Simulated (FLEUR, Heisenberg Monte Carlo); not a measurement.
# Anisotropy, exchange couplings and Dzyaloshinskii–Moriya interaction of 1 ML Cr on Au(111), fcc site, 2 substrate layers with FLEUR, part 2 of 2

One state of 1 ML Cr on Au(111), fcc site, 2 substrate layers is converged without symmetry. Force theorems then give its anisotropy, exchange couplings and Dzyaloshinskii–Moriya interaction.

FLEUR MaX-R8.1; LDA (VWN); all-electron FLAPW film, Dirac cores, scalar-relativistic bands.

So far, mean field temperature of kept pairs (K): step 7 (Monte Carlo) 1246.

### 9. A faulty input

An input with a fault is tried, to see how the program answers.

Contents of inp.xml:

```
<?xml version="1.0" encoding="UTF-8" standalone="no"?>
<fleurInput fleurInputVersion="0.39">
   <comment>
      CrAu2
   </comment>
   <calculationSetup>
      <cutoffs Kmax="3.6" Gmax="5.0" GmaxXC="5.0" numbands="0"/>
      <scfLoop itmax="50" minDistance="0.00002" maxIterBroyd="15" imix="Anderson" alpha="0.03" precondParam="0.0" spinf="2.0" sdNocoIR="T"/>
      <coreElectrons ctail="T" frcor="F" kcrel="0" coretail_lmax="0"/>
      <xcFunctional name="vwn" relativisticCorrections="F"/>
      <magnetism jspins="2"/>
      <soc l_soc="F" theta="0.0" phi="0.0" spav="F"/>
      <expertModes spex="0" secvar="F"/>
      <geometryOptimization l_f="F" forcealpha="1.0" forcemix="BFGS" epsdisp="0.00001" epsforce="0.00001"/>
      <ldaU l_linMix="F" mixParam="0.05" spinf="1.0"/>
   </calculationSetup>
   <cell>
      <bzIntegration valenceElectrons="48.0" mode="hist" fermiSmearingEnergy="0.00110248">
         <kPointListSelection listName="default-1"/>
         <xi:include xmlns:xi="http://www.w3.org/2001/XInclude" href="kpts.xml"> </xi:include>
      </bzIntegration>
      <xi:include xmlns:xi="http://www.w3.org/2001/XInclude" href="sym.xml"> </xi:include>
      <filmLattice scale="1.0" dVac="14.19" dTilda="16.69">
         <bravaisMatrixFilm>
            <row-1>    5.4384898823775831    -0.0000004318780085</row-1>
            <row-2>   -2.7192445671741967     4.7098706122907270</row-2>
         </bravaisMatrixFilm>
         <vacuumEnergyParameters vacuum="1" spinUp="-.25" spinDown="-.25"/>
         <vacuumEnergyParameters vacuum="2" spinUp="-.25" spinDown="-.25"/>
      </filmLattice>
   </cell>
   <atomSpecies>
      <species name="Gold (Au)" element="Au" atomicNumber="79">
         <mtSphere radius="2.44" gridPoints="807" logIncrement="0.017"/>
         <atomicCutoffs lmax="10" lnonsphr="8"/>
         <electronConfig flipSpins="F">
            <coreConfig>(1s1/2) (2s1/2) (2p1/2) (2p3/2) (3s1/2) (3p1/2) (3p3/2) (4s1/2) (3d3/2) (3d5/2) (4p1/2) (4p3/2) (5s1/2) (4d3/2) (4d5/2) (4f5/2) (4f7/2)</coreConfig>
            <valenceConfig>(5p1/2) (5p3/2) (6s1/2) (5d3/2) (5d5/2)</valenceConfig>
            <stateOccupation state="(6s1/2)" spinUp="0.500000" spinDown="0.500000"/>
         </electronConfig>
         <energyParameters s="6" p="6" d="5" f="5"/>
         <lo type="SCLO" l="1" n="5" eDeriv="0"/>
      </species>
      <species name="Chromium (2.501" element="Cr" atomicNumber="24">
         <mtSphere radius="2.44" gridPoints="807" logIncrement="0.015"/>
         <atomicCutoffs lmax="10" lnonsphr="8"/>
         <electronConfig flipSpins="F">
            <coreConfig>(1s1/2) (2s1/2) (2p1/2) (2p3/2)</coreConfig>
            <valenceConfig>(3s1/2) (3p1/2) (3p3/2) (4s1/2) (3d3/2) (3d5/2)</valenceConfig>
            <stateOccupation state="(4s1/2)" spinUp="0.5" spinDown="0.5"/>
            <stateOccupation state="(3d3/2)" spinUp="1.0" spinDown="1.0"/>
            <stateOccupation state="(3d5/2)" spinUp="2.7505" spinDown="0.2495"/>
         </electronConfig>
         <energyParameters s="4" p="4" d="3" f="4"/>
         <lo type="SCLO" l="0" n="3" eDeriv="0"/>
         <lo type="SCLO" l="1" n="3" eDeriv="0"/>
      </species>
   </atomSpecies>
   <atomGroups>
      <atomGroup species="Gold (Au)">
         <filmPos label="                   1">.0000000000 .0000000000 -4.2537924843</filmPos>
         <force calculate="T" relaxXYZ="TTT"/>
      </atomGroup>
      <atomGroup species="Gold (Au)">
         <filmPos label="                   2">-1.000/3.000 1.000/3.000 .1867412908</filmPos>
         <force calculate="T" relaxXYZ="TTT"/>
      </atomGroup>
      <atomGroup species="Chromium (2.501">
         <filmPos label="                   3">1.000/3.000 -1.000/3.000 4.2537924843</filmPos>
         <force calculate="T" relaxXYZ="TTT"/>
      </atomGroup>
   </atomGroups>
   <output dos="F" band="F" slice="F">
      <bandDOS minEnergy="-.5*Htr" maxEnergy="0.5*Htr" sigma="0.015" storeEVData="T"/>
      <plotting iplot="0" polar="F">
         <plot TwoD="T" vec1="  1.0  0.0  0.0" vec2="  0.0  1.0  0.0" vec3="  0.0  0.0  1.0" zero="  0.0  0.0 -0.5" file="plot"/>
      </plotting>
      <moessbauerParams electricFieldGradient="F" isomerShift="F" coreHyperfine="F" valenceHyperfine="F"/>
   </output>
</fleurInput>
```

Contents of crystal.txt:

```
CrAu2
&input film=T cartesian=F /
2.87792490752  -0.00000022854  0.00000000000
-1.43896225584  2.49235619436  0.00000000000
0.00000000000  0.00000000000  1.00000000000
1.8897261246
1.0 1.0 1.0

3
79 0.00000000000  0.00000000000  -4.25379248435
79 0.66666666667  0.33333333333  0.18674129077
24 0.33333333333  0.66666666667  4.25379248435 : 2.501

&kpt div1=12 div2=12 div3=1 gamma=T /
```

Launch:

```sh
$ OMP_NUM_THREADS=1 inpgen -f crystal.txt > inpgen.log  # inp.xml is then edited as shown
$ OMP_NUM_THREADS=1 mpirun -n 4 fleur_MPI > fleur.log
```

The job ended after 3.1 s (4 MPI ranks of Arm Neoverse V1, shared host; peak memory 0.24 GiB).

The input passed the program's checks, and the first cycle failed.

The program's message: “Diagonalization via LAPACK failed(zhegvx/dsygvx)”

The fault in the input: a density cutoff under twice Kmax.

The density holds products of basis functions, so Gmax must be at least twice Kmax; three times is usual.

### 10. Results

* reference state, unstable against spirals: ferromagnetic
* largest sphere moment: 3.41 μB
* easy direction of those tried: not resolved
* energy along x less z, force theorem: -0.0342 meV a primitive cell
* J, nearest shell (E = −Σ J e·e, ordered pairs): -62.1 meV
* ordering temperature, mean field: 1246 K
* heat-capacity peak in Monte Carlo, interpolated: 259 K
* largest chiral energy (length of the three axes' vector): 1.85 meV a cell
* chiral energy over |q| at the smallest q, (0.546, 0.315, 0) 1/Å: 2.93 meV Å a cell, for the axis (0.5, -0.87, 0)

In words: The lowest directions differ by less than these runs resolve; shape anisotropy is not included. The difference for the second direction goes from -1.2 meV (mesh 16×16×1, 74 states after the program raised numbands, 3.8 min of CPU time) to -0.034 meV (mesh 26×26×1, 132 states, 17 min), so it is not converged. It belongs to the typed state, which is not the lowest. A rotation at q = (0.333, 0.333, 0) lowers the energy, so by its own couplings the state is not the lowest. The couplings rotate rigid moments in a frozen potential; induced moments turn with the spiral and are folded in. Far couplings hang on the mesh, in metals near ones too. Monte Carlo puts the peak at 0.21 of the mean-field temperature; besides fluctuations, rival orders and the fit of the order to the finite box enter that ratio. On cooling the model does not settle into the pattern of the DFT state; its strongest order lies at q = (0, 0.5, 0). Isotropic couplings in two dimensions do not order above 0 K (Mermin–Wagner): the mean-field value is only a scale of the couplings, and the Monte Carlo peak marks a crossover of the finite box. Rows at the zone's boundary need not be chiral and are not counted. At the smallest wavevector the energy changes sign with q, so one sense of rotation is favoured there. One point gives no true slope, and the favoured sense can change along the path. Signs follow the program's convention and were not checked against another code. At that wavevector the atoms with little moment give -2.32 meV of the -1.60 meV for the rotation axis y; single atoms give up to 3.20 meV, and the mesh was not tested. The state was typed, and no other order was converged beside it, so it need not be the ground state. A substrate of 2 unrelaxed layers is a model; thickness and relaxation can move these numbers.

[Logs and program files are shortened in this print: banners, set-up blocks, solver, clock and traceback lines can be left out without a mark of their own.]

[Logs are printed without paths, hosts, clocks, repeated set-up lines and the standing remarks that a program may print on its own settings, such as how far it seeks lower states.]

[Hosts, paths, dates, database ids (printed as entryN), source tags and the programs' standing remarks are cut or masked in the printed files.]

[Where a cell is said to come from a database of computed structures, the database is the Materials Project.]
